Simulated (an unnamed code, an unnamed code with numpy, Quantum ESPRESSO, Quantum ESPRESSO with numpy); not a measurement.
# Quantum ESPRESSO and the unnamed code on the carriers of Sr2SeS (invented, CuAu-ordered zincblende type)

How far can the band-edge numbers of Sr2SeS (invented, CuAu-ordered zincblende type) be trusted? Compute them twice, with different programs.

Calculated with Quantum ESPRESSO 7.5 and the unnamed code; DFT LDA, scalar-relativistic, plane waves, GBRV ultrasoft pseudopotentials, in the first sound run; inputs show where later runs differ.

This is a report of a sequence of runs, with most program output left out.

## (1) Starting point

The structure is tetragonal, space group P-4m2 (No. 115). The conventional cell has a = 4.696 Å, b = 4.696 Å, c = 6.644 Å, α = 90.00°, β = 90.00°, γ = 90.00°. S has 4 Sr at 2.83 Å nearest. Nearest to Se lie 4 Sr at 2.92 Å. Nearest to Sr lie 2 S at 2.83 Å and 2 Se at 2.92 Å. Farther neighbours and most contacts between anions are not listed.

## (2) Ground state, Quantum ESPRESSO

The self-consistent density of the unstrained cell, on which its band runs build.

The input, scf.in:

```
 &control
    calculation='scf',
    prefix='x',
    outdir='./tmp',
    pseudo_dir='./pseudo',
    tprnfor=.true.,
    tstress=.true.,
 /
 &system
    ibrav=0,
    nat=4,
    ntyp=3,
    ecutwfc=40.0,
    ecutrho=240.0,
    occupations='fixed',
    nbnd=18,
 /
 &electrons
    conv_thr=1.0d-12,
    mixing_beta=0.7,
    electron_maxstep=100,
 /
ATOMIC_SPECIES
 S      32.0600  S.upf
 Se     78.9710  Se.upf
 Sr     87.6200  Sr.upf
CELL_PARAMETERS angstrom
     4.695997704    0.000000000    0.000000000
     0.000000000    4.695997704    0.000000000
     0.000000000    0.000000000    6.643879119
ATOMIC_POSITIONS crystal
 S      0.000000000   0.000000000   0.000000000
 Se     0.500000000   0.500000000   0.500000000
 Sr     0.000000000   0.500000000   0.237916305
 Sr     0.500000000   0.000000000   0.762083695
K_POINTS automatic
 6 6 4 0 0 0
```

Run with:

```
> OMP_NUM_THREADS=1 mpirun -n 4 pw.x -nk 4 -in scf.in > scf.out
```

Numbers from this step:

- free energy: -2833.0988 eV
- energy per atom: -708.2747 eV
- volume per atom: 36.63 Å³
- pressure: -0.01533 GPa
- gap on the ground-state mesh: 2.596 eV

At this level the gap is 2.60 eV on the k-mesh of the self-consistent run, which can miss the band edges.

## (3) Bands over the whole zone, Quantum ESPRESSO

A mesh of 12×12×10 points at fixed density shows where the extrema lie and feeds the interpolation.

nscf.in, as its differences from scf.in of step 2:

```diff
@@ -1,3 +1,4 @@
  &control
-    calculation='scf',
+  verbosity = 'high'
+    calculation='nscf',
     prefix='x',
@@ -5,6 +6,5 @@
     pseudo_dir='./pseudo',
-    tprnfor=.true.,
-    tstress=.true.,
  /
  &system
+  nbnd = 26
     ibrav=0,
@@ -15,5 +15,6 @@
     occupations='fixed',
-    nbnd=18,
  /
  &electrons
+  diago_full_acc = .true.
+  diago_thr_init = 1.0d-9
     conv_thr=1.0d-12,
@@ -36,2 +37,2 @@
 K_POINTS automatic
- 6 6 4 0 0 0
+ 12 12 10 0 0 0
```

Run with:

```
> OMP_NUM_THREADS=1 mpirun -n 4 pw.x -nk 4 -in nscf.in > nscf.out
```

This step gave:

```yaml
gap_on_the_band_mesh: 2.596 eV
```

## (4) Effective masses, Quantum ESPRESSO

The curvature is taken from levels at small steps around each extremum, in 13 directions and at two step lengths.

bands.in, as its differences from nscf.in of step 3:

```diff
@@ -2,3 +2,3 @@
   verbosity = 'high'
-    calculation='nscf',
+    calculation='bands',
     prefix='x',
@@ -36,3 +36,12 @@
  Sr     0.500000000   0.000000000   0.762083695
-K_POINTS automatic
- 12 12 10 0 0 0
+K_POINTS crystal
+ 212
+   0.000000000  0.000000000  0.000000000 1
+   0.005979130  0.000000000  0.000000000 1
+   0.000000000  0.005979130  0.000000000 1
+   0.000000000  0.000000000  0.008459250 1
+   0.004227883  0.004227883  0.000000000 1
+   0.004227883 -0.004227883  0.000000000 1
+   0.004227883  0.000000000  0.005981593 1
+   0.004227883  0.000000000 -0.005981593 1
+      [... 204 more points cut here ...]
```

Run with:

```
> OMP_NUM_THREADS=1 mpirun -n 4 pw.x -nk 4 -in bands.in > bands.out
```

This step gave:

```
gap                             : 2.596 eV
least direct gap at the extrema : 2.596 eV
```

Principal masses from central differences at 0.008 and 0.03 1/Å; none where several bands meet, where no mass tensor could be fitted or where the gap at the point is too small for a parabola; 0.04 and 0.08 1/Å away from Γ, extrapolated to zero step, since the plane-wave count jumps with k. Band extrema:

| band | point | k1 | k2 | k3 | valleys in the zone | degeneracy | E - E_VBM (eV) | direct gap there (eV) | m1 (m_e) | m2 (m_e) | m3 (m_e) | DOS mass of one valley (m_e) | conductivity mass (m_e) | non-parabolicity (1/eV) |
| --- | --- | --- | --- | --- | --- | --- | --- | --- | --- | --- | --- | --- | --- | --- |
| conduction | Γ | 0 | 0 | 0 | 1 | 1 | 2.596 | 2.596 | 0.313 | 0.336 | 0.336 | 0.328 | 0.328 | - |
| conduction | M | -0.5 | -0.5 | 0 | 1 | 1 | 3.24 | 3.264 | 2.49 | 2.49 | 3.48 | 2.78 | 2.75 | - |
| valence | Γ | 0 | 0 | 0 | 1 | 2 | 0 | 2.596 | - | - | - | - | - | - |
| valence | M | -0.5 | -0.5 | 0 | 1 | 1 | -0.0246 | 3.264 | 1.55 | 1.55 | 60.8 | 5.27 | 2.3 | - |

Cartesian directions of the cell. Directional masses, by row:

| band | point | branch from the edge | offset from the edge (eV) | m along 100 (m_e) | m along 010 (m_e) | m along 001 (m_e) | m along 110 (m_e) | m along 101 (m_e) | m along 011 (m_e) | m along 111 (m_e) |
| --- | --- | --- | --- | --- | --- | --- | --- | --- | --- | --- |
| conduction | Γ | 1 | 0 | 0.336 | 0.336 | 0.313 | 0.336 | 0.324 | 0.324 | 0.328 |
| conduction | M | 1 | 0 | 2.49 | 2.49 | 3.48 | 2.49 | 2.9 | 2.9 | 2.75 |
| valence | Γ | 1 | 0 | 10.2 | 10.2 | 3.28 | 3.28 | 4.96 | 4.96 | 3.27 |
| valence | Γ | 2 | 0 | 0.809 | 0.809 | 3.28 | 0.974 | 1.3 | 1.3 | 1.27 |
| valence | M | 1 | 0 | 1.54 | 1.54 | 53.4 | 1.55 | 3.03 | 3.03 | 2.3 |
| valence | M | 2 | 0.0401 | 9.69 | 9.69 | 0.896 | 37.7 | 1.63 | 1.63 | 2.56 |
| valence | M | 3 | 0.0401 | 3.61 | 3.61 | 0.896 | 2.81 | 1.44 | 1.44 | 1.64 |

The refined gap is 2.596 eV, within a few meV of the value on the ground-state mesh.

## (5) Transport from the interpolated bands, Quantum ESPRESSO

The bands are interpolated by star functions and summed on a fine mesh. With rigid bands and one relaxation time τ, the Seebeck coefficient is free of τ and the conductivities scale with it.

This step: DFT LDA, scalar-relativistic, plane waves, GBRV ultrasoft pseudopotentials (Quantum ESPRESSO with numpy post-processing).

This step gave:

```yaml
hole_density_of_states_mass_at_300_k: 10.4 m_e, all valleys
electron_density_of_states_mass_at_300_k: 0.338 m_e, all valleys; rough where light
gap_used: 2.596 eV
```

Mean of the diagonal. Seebeck coefficient against n-type doping:

| n-type doping (cm^-3) | 300 K (μV/K) | 600 K (μV/K) | 900 K (μV/K) |
| --- | --- | --- | --- |
| 1.0e17 | -550 | -641 | -695 |
| 1.0e18 | -353 | -443 | -497 |
| 3.0e18 | -262 | -350 | -403 |
| 1.0e19 | -168 | -250 | -302 |
| 3.0e19 | -97.7 | -165 | -213 |
| 1.0e20 | -47.1 | -90 | -128 |
| 3.0e20 | -21.9 | -46 | -77.6 |
| 1.0e21 | -26 | -52.6 | -80 |

Mean of the diagonal. Seebeck coefficient against p-type doping:

| p-type doping (cm^-3) | 300 K (μV/K) | 600 K (μV/K) | 900 K (μV/K) |
| --- | --- | --- | --- |
| 1.0e17 | 1006 | 1082 | 1112 |
| 1.0e18 | 808 | 884 | 913 |
| 3.0e18 | 713 | 789 | 819 |
| 1.0e19 | 609 | 686 | 715 |
| 3.0e19 | 515 | 591 | 620 |
| 1.0e20 | 412 | 487 | 516 |
| 3.0e20 | 321 | 393 | 422 |
| 1.0e21 | 226 | 290 | 318 |

Settings: bands on 12×12×10 points, 1094 star functions (5 a point), sums on 72×72×50; no shift of the gap.

## (6) Deformation potentials, Quantum ESPRESSO

Levels of different cells share no zero. Differences between bands need none; single edges are taken against the potential at the nuclei and a deep semicore band.

This step gave:

| Quantity | Value |
| --- | --- |
| modulus for uniform scaling (Voigt) | 35.1 GPa |
| conduction volume potential | 1.366 eV, from the deepest semicore band |
| valence volume potential | 3.258 eV, from the deepest semicore band |
| longitudinal constants | 43.6, 43.6, 36.6 GPa, along x, y and z of the run's Cartesian frame, ions relaxed |
| effective acoustic potentials | 1.37, 3.88 eV, electrons and holes, as the scattering model takes them: the volume part, with a shear part where a uniaxial potential or b and d were obtained; below cubic symmetry the r.m.s. over the strain directions that were run, each counted once |
| bulk modulus | 35.1 GPa |
| volume deformation potential of the gap | -1.892 eV, dE_gap/dlnV |
| pressure coefficient of the gap | 54.9 meV/GPa |

Central differences at +-0.01; hydro per unit volume strain; mean over a degenerate set; potential at the nuclei: smooth potential under a Gaussian of 0.2 Å, mean over atoms; neither reference gives absolute potentials. Deformation, by row:

| strain | band | point | kx (Å⁻¹) | ky (Å⁻¹) | kz (Å⁻¹) | dE/d(strain), from the electrostatic potential at the nuclei (eV) | the same from the deepest semicore band (eV) | lowest branch less the mean (eV) | highest branch less the mean (eV) |
| --- | --- | --- | --- | --- | --- | --- | --- | --- | --- |
| hydro | conduction | Γ | 0 | 0 | 0 | 0.291 | 1.366 | - | - |
| hydro | conduction | M | -0.669 | -0.669 | 0 | 2.313 | 3.388 | - | - |
| hydro | valence | Γ | 0 | 0 | 0 | 2.183 | 3.258 | 0 | 0 |
| xx | conduction | Γ | 0 | 0 | 0 | 0.362 | 1.446 | - | - |
| xx | conduction | M | -0.669 | -0.669 | 0 | 1.984 | 3.068 | - | - |
| xx | valence | Γ | 0 | 0 | 0 | 1.509 | 2.593 | -1.669 | 1.669 |
| zz | conduction | Γ | 0 | 0 | 0 | 0.21 | 1.285 | - | - |
| zz | conduction | M | -0.669 | -0.669 | 0 | 3.047 | 4.121 | - | - |
| zz | valence | Γ | 0 | 0 | 0 | 3.458 | 4.533 | 0 | 0 |

One per cent more volume, by uniform scaling, moves the gap of 2.60 eV by -19 meV.

## (7) Zone-centre phonons and dielectric response, Quantum ESPRESSO

Polar scattering is set by the two dielectric constants and the longitudinal optical modes, which linear response at the zone centre gives.

This step: DFT LDA, scalar-relativistic, plane waves, GBRV ultrasoft pseudopotentials (Quantum ESPRESSO 7.5).

The input, ph.in:

```
phonons
 &inputph
    prefix='x',
    outdir='./tmp',
    fildyn='g.dyn',
    tr2_ph=1.0d-16,
    epsil=.true.,
 /
0.000000000 0.000000000 0.000000000
```

scf.in is that of step 2.

Run with:

```
> OMP_NUM_THREADS=1 mpirun -n 4 ph.x -nk 4 -in ph.in > ph.out
```

ε∞:

```
3.79 0.00 0.00
0.00 3.79 0.00
0.00 0.00 3.81
```

Born charge (rows field, columns displacement), before the sum rule (e), principal values of the symmetric part by kind of site:

| atom | atoms with these values | low | middle | high | mean |
| --- | --- | --- | --- | --- | --- |
| S1 | 1 | -2.01 | -2.01 | -1.96 | -1.99 |
| Se2 | 1 | -1.94 | -1.87 | -1.87 | -1.90 |
| Sr3 | 2 | 1.90 | 1.95 | 1.98 | 1.94 |

In full for S1:

```
-2.01  0.00  0.00
 0.00 -2.01  0.00
 0.00  0.00 -1.96
```

Normalised displacements of the dynamical-matrix file; no sum rule. Modes at Γ, with each element's share of the kinetic energy (negative means imaginary):

| mode | frequency (cm⁻¹) | symmetry | S % | Se % | Sr % |
| --- | --- | --- | --- | --- | --- |
| 1 | -7.0 | B_2 X_3 W_2 I+R | 11 | 28 | 61 |
| 2 | -4.2 | E X_5 W_3 I+R | 11 | 28 | 61 |
| 3 | -4.2 | E X_5 W_3 I+R | 11 | 28 | 61 |
| 4 | 56.2 | E X_5 W_3 I+R | 15 | 23 | 62 |
| 5 | 56.2 | E X_5 W_3 I+R | 15 | 23 | 62 |
| 6 | 154.0 | A_1 X_1 W_1 R | 0 | 0 | 100 |
| 7 | 160.3 | B_2 X_3 W_2 I+R | 4 | 72 | 24 |
| 8 | 166.0 | E X_5 W_3 I+R | 0 | 49 | 51 |
| 9 | 166.0 | E X_5 W_3 I+R | 0 | 49 | 51 |
| 10 | 224.3 | E X_5 W_3 I+R | 74 | 0 | 26 |
| 11 | 224.3 | E X_5 W_3 I+R | 74 | 0 | 26 |
| 12 | 225.5 | B_2 X_3 W_2 I+R | 85 | 0 | 15 |

Displacements in mode 5 (56.2 cm⁻¹), the largest set to 1:
```
S1   0.97 -0.13  0.00
Se2 -0.77  0.10  0.00
Sr3 -0.65 -0.13  0.00
Sr4  1.00  0.09  0.00
```

Displacements in mode 9 (166.0 cm⁻¹), the largest set to 1:
```
S1  -0.08 -0.04  0.00
Se2  1.00  0.43  0.00
Sr3 -0.97  0.04  0.00
Sr4  0.10 -0.42  0.00
```

The principal values of the ε∞ are 3.79, 3.79 and 3.81. Mean Born charge (rows field, columns displacement), before the sum rule: S1 -1.99, Se2 -1.90, Sr3 1.94 e.

## (8) Modes, infrared intensities and the static constant, Quantum ESPRESSO

The dynamical matrix is diagonalised with the sum rule, and the modes' dipoles give the ionic part of the static constant.

The input, dynmat.in:

```
 &input
    fildyn='g.dyn',
    asr='simple',
    fileig='dynmat.eig',
    lperm=.true.,
 /
```

Run with:

```
> dynmat.x -in dynmat.in > dynmat.out
```

Unit eigenvectors of the mass-weighted matrix after the sum rule; no LO-TO term. Modes at Γ, with each element's share of the kinetic energy:

| mode | frequency (cm⁻¹) | symmetry | S % | Se % | Sr % |
| --- | --- | --- | --- | --- | --- |
| 1 | 0.0 | B_2 X_3 W_2 I+R | 11 | 28 | 61 |
| 2 | 0.0 | E X_5 W_3 I+R | 11 | 28 | 61 |
| 3 | 0.0 | E X_5 W_3 I+R | 11 | 28 | 61 |
| 4 | 56.3 | E X_5 W_3 I+R | 15 | 24 | 62 |
| 5 | 56.3 | E X_5 W_3 I+R | 15 | 24 | 62 |
| 6 | 154.2 | A_1 X_1 W_1 R | 0 | 0 | 100 |
| 7 | 160.4 | B_2 X_3 W_2 I+R | 4 | 72 | 24 |
| 8 | 166.0 | E X_5 W_3 I+R | 0 | 49 | 51 |
| 9 | 166.0 | E X_5 W_3 I+R | 0 | 49 | 51 |
| 10 | 224.4 | E X_5 W_3 I+R | 74 | 0 | 26 |
| 11 | 224.4 | E X_5 W_3 I+R | 74 | 0 | 26 |
| 12 | 225.6 | B_2 X_3 W_2 I+R | 85 | 0 | 15 |

Each mode apart, no LO-TO term. Lines of the infrared spectrum (strongest = 100):

| position (cm⁻¹) | lines merged | label | IR intensity, relative |
| --- | --- | --- | --- |
| 56 | 2 | E X_5 W_3 I+R | 0.2 |
| 154 | 1 | A_1 X_1 W_1 R | 0.0 |
| 160 | 1 | B_2 X_3 W_2 I+R | 19 |
| 166 | 2 | E X_5 W_3 I+R | 37 |
| 224 | 2 | E X_5 W_3 I+R | 100 |
| 226 | 1 | B_2 X_3 W_2 I+R | 49 |

ε₀ (ions relaxed, fixed cell):

```
5.91 0.00 0.00
0.00 5.91 0.00
0.00 0.00 5.94
```

The highest mode in this list at Γ, 225.6 cm⁻¹, is mostly motion of S (85 % of the kinetic energy). The infrared spectrum is led by the line at 224 cm⁻¹ (E X_5 W_3 I+R), followed by 226 (B_2 X_3 W_2 I+R) and 166 (E X_5 W_3 I+R).

## (9) Bands over the whole zone, the unnamed code

This step: DFT LDA, scalar-relativistic, plane waves, PAW; PAW set soft_1 (unnamed code).

The input, input.yaml:

```yaml
crystal:
  lattice:
    - [4.695997704, 0.0, 0.0]
    - [0.0, 4.695997704, 0.0]
    - [0.0, 0.0, 6.643879119]
  atoms:
    - { symbol: S, position: [0.0, 0.0, 0.0] }
    - { symbol: Se, position: [0.5, 0.5, 0.5] }
    - { symbol: Sr, position: [0.0, 0.5, 0.2380467997] }
    - { symbol: Sr, position: [0.5, 0.0, 0.7619532003] }
kpoints:
  mp_grid: { grid: [4, 4, 4] }
  band_path:
    path:
      - [[0.0, 0.0, 0.0], [0.0, 0.5, 0.0], [0.5, 0.5, 0.0], [0.0, 0.0, 0.0], [0.0, 0.0, 0.5], [0.0, 0.5, 0.5], [0.5, 0.5, 0.5], [0.0, 0.0, 0.5]]
      - [[0.0, 0.5, 0.0], [0.0, 0.5, 0.5]]
      - [[0.5, 0.5, 0.0], [0.5, 0.5, 0.5]]
    npoints: 8
hamiltonian:
  xc: lda
  pseudopotentials: { kind: paw, paw: { folder: soft_1 }, xc_functional: pbe }
scf:
  occupations: { method: gaussian, width: 0.01 }
  n_extra_bands: 10
output:
  eigenvalues: true
  boltztrap: { nscf_kmesh: [12, 12, 10] }
checkpoint:
  read: start.run
  write: ck
  compress: false
  write_wavefunctions: false
  write_every: 100000
```

Run with:

```
> dft run input.yaml --threads 4 --pin off --max-ram 9216MiB --backend cpu --events-out ev --progress --plain --runs-dir out
```

Elapsed: 22 s, on 4 threads; peak memory 0.65 GiB; 87 s of CPU time.

A gap read on the k-mesh alone can miss the band edges.

This step gave:

| Item | Value |
| --- | --- |
| free energy | -13148.7206 eV |
| energy per atom | -3287.1801 eV |
| volume per atom | 36.63 Å³/atom |
| gap on the ground-state mesh | 2.599 eV |
| direct gap on the ground-state mesh | 2.599 eV |

Electronic bands along the path, in eV, zero at the Fermi level of the run; v1 is the highest filled band, c1 the lowest empty one:

| point | v4 | v3 | v2 | v1 | c1 | c2 | c3 | c4 |
| --- | --- | --- | --- | --- | --- | --- | --- | --- |
| Γ | -1.85 | -1.79 | -1.30 | -1.30 | 1.30 | 2.07 | 3.64 | 4.33 |
| halfway | -1.80 | -1.72 | -1.69 | -1.33 | 2.08 | 2.55 | 3.75 | 3.81 |
| X | -1.91 | -1.79 | -1.75 | -1.37 | 2.89 | 3.33 | 3.65 | 3.94 |
| halfway | -1.68 | -1.58 | -1.50 | -1.36 | 2.23 | 2.48 | 3.68 | 3.83 |
| M | -1.42 | -1.36 | -1.36 | -1.32 | 1.94 | 2.12 | 3.64 | 3.64 |
| halfway | -2.07 | -1.59 | -1.56 | -1.36 | 2.09 | 2.72 | 3.53 | 3.60 |
| Γ | -1.85 | -1.79 | -1.30 | -1.30 | 1.30 | 2.07 | 3.64 | 4.33 |
| halfway | -1.81 | -1.81 | -1.36 | -1.36 | 1.89 | 2.24 | 3.82 | 4.00 |
| Z | -1.76 | -1.76 | -1.42 | -1.42 | 2.64 | 2.71 | 3.41 | 3.68 |
| halfway | -1.77 | -1.73 | -1.61 | -1.42 | 3.08 | 3.23 | 3.59 | 3.81 |
| R | -1.78 | -1.61 | -1.58 | -1.41 | 3.51 | 3.72 | 4.05 | 4.22 |
| halfway | -1.99 | -1.71 | -1.53 | -1.47 | 2.62 | 2.91 | 3.73 | 3.78 |
| A | -1.96 | -1.96 | -1.43 | -1.33 | 2.05 | 2.25 | 3.56 | 3.56 |
| halfway | -1.96 | -1.72 | -1.59 | -1.52 | 2.96 | 3.28 | 3.74 | 3.77 |
| Z | -1.76 | -1.76 | -1.42 | -1.42 | 2.64 | 2.71 | 3.41 | 3.68 |
| jump to X | -1.91 | -1.79 | -1.75 | -1.37 | 2.89 | 3.33 | 3.65 | 3.94 |
| halfway | -1.76 | -1.73 | -1.68 | -1.39 | 3.11 | 3.52 | 3.92 | 4.09 |
| R | -1.78 | -1.61 | -1.58 | -1.41 | 3.51 | 3.72 | 4.05 | 4.22 |
| jump to M | -1.42 | -1.36 | -1.36 | -1.32 | 1.94 | 2.12 | 3.64 | 3.64 |
| halfway | -1.58 | -1.58 | -1.42 | -1.33 | 1.99 | 2.18 | 3.60 | 3.60 |
| A | -1.96 | -1.96 | -1.43 | -1.33 | 2.05 | 2.25 | 3.56 | 3.56 |

## (10) Effective masses, the unnamed code

input.yaml, the sections that differ from step 9:

```yaml
kpoints:
  mp_grid: { grid: [4, 4, 4] }
output:
  eigenvalues: true
  eigenstates:
    kpoints:
      - [0.0, 0.0, 0.0]
      - [0.00597913, 0.0, 0.0]
      - [0.0, 0.00597913, 0.0]
      - [0.0, 0.0, 0.00845925]
      - [0.004227883, 0.004227883, 0.0]
      - [0.004227883, -0.004227883, 0.0]
      - [0.004227883, 0.0, 0.005981593]
      - [0.004227883, 0.0, -0.005981593]
      [... 204 more points cut here ...]
# crystal, hamiltonian, scf, checkpoint: as in step 9
```

Run time: 24 s. Hardware: 4 threads; peak memory 0.72 GiB.

Numbers from this step:

```yaml
gap: 2.599 eV
least_direct_gap_at_the_extrema: 2.599 eV
```

Principal masses from central differences at 0.008 and 0.03 1/Å; none where several bands meet, where no mass tensor could be fitted or where the gap at the point is too small for a parabola. Band extrema:

| band | point | k1 | k2 | k3 | valleys in the zone | degeneracy | E - E_VBM (eV) | direct gap there (eV) | m1 (m_e) | m2 (m_e) | m3 (m_e) | DOS mass of one valley (m_e) | conductivity mass (m_e) | non-parabolicity (1/eV) |
| --- | --- | --- | --- | --- | --- | --- | --- | --- | --- | --- | --- | --- | --- | --- |
| conduction | Γ | 0 | 0 | 0 | 1 | 1 | 2.599 | 2.599 | 0.313 | 0.336 | 0.336 | 0.328 | 0.328 | - |
| conduction | M | -0.5 | -0.5 | 0 | 1 | 1 | 3.243 | 3.267 | 2.47 | 2.47 | 3.47 | 2.76 | 2.73 | - |
| valence | Γ | 0 | 0 | 0 | 1 | 2 | 0 | 2.599 | - | - | - | - | - | - |
| valence | M | -0.5 | -0.5 | 0 | 1 | 1 | -0.0242 | 3.267 | 1.57 | 1.57 | 61.8 | 5.34 | 2.33 | - |

Cartesian directions of the cell. Directional masses, by row:

| band | point | branch from the edge | offset from the edge (eV) | m along 100 (m_e) | m along 010 (m_e) | m along 001 (m_e) | m along 110 (m_e) | m along 101 (m_e) | m along 011 (m_e) | m along 111 (m_e) |
| --- | --- | --- | --- | --- | --- | --- | --- | --- | --- | --- |
| conduction | Γ | 1 | 0 | 0.336 | 0.336 | 0.313 | 0.336 | 0.324 | 0.324 | 0.328 |
| conduction | M | 1 | 0 | 2.46 | 2.46 | 3.5 | 2.48 | 2.87 | 2.87 | 2.73 |
| valence | Γ | 1 | 0 | 10.1 | 10.1 | 3.27 | 3.35 | 4.94 | 4.94 | 3.31 |
| valence | Γ | 2 | 0 | 0.813 | 0.813 | 3.27 | 0.973 | 1.3 | 1.3 | 1.27 |
| valence | M | 1 | 0 | 1.57 | 1.57 | 53.3 | 1.57 | 3.07 | 3.07 | 2.33 |
| valence | M | 2 | 0.0391 | 8.77 | 8.77 | 0.897 | 37.8 | 1.62 | 1.62 | 2.57 |
| valence | M | 3 | 0.0391 | 3.61 | 3.61 | 0.897 | 2.81 | 1.46 | 1.46 | 1.65 |

The refined gap is 2.599 eV, within a few meV of the value on the ground-state mesh.

## (11) Transport from the interpolated bands, the unnamed code

This step: DFT LDA, scalar-relativistic, plane waves, PAW; PAW set soft_1 (unnamed code with numpy post-processing).

Numbers from this step:

- gap used: 2.599 eV

[end of part 1 of 2]

[Launcher and loader lines and one remark on files are left out of these logs.]

[Logs are printed without paths, hosts, clocks, repeated set-up lines and the standing remarks that a program may print on its own settings, such as how far it seeks lower states.]

[Hosts, paths, dates, database ids (printed as entryN), source tags and the programs' standing remarks are cut or masked in the printed files.]
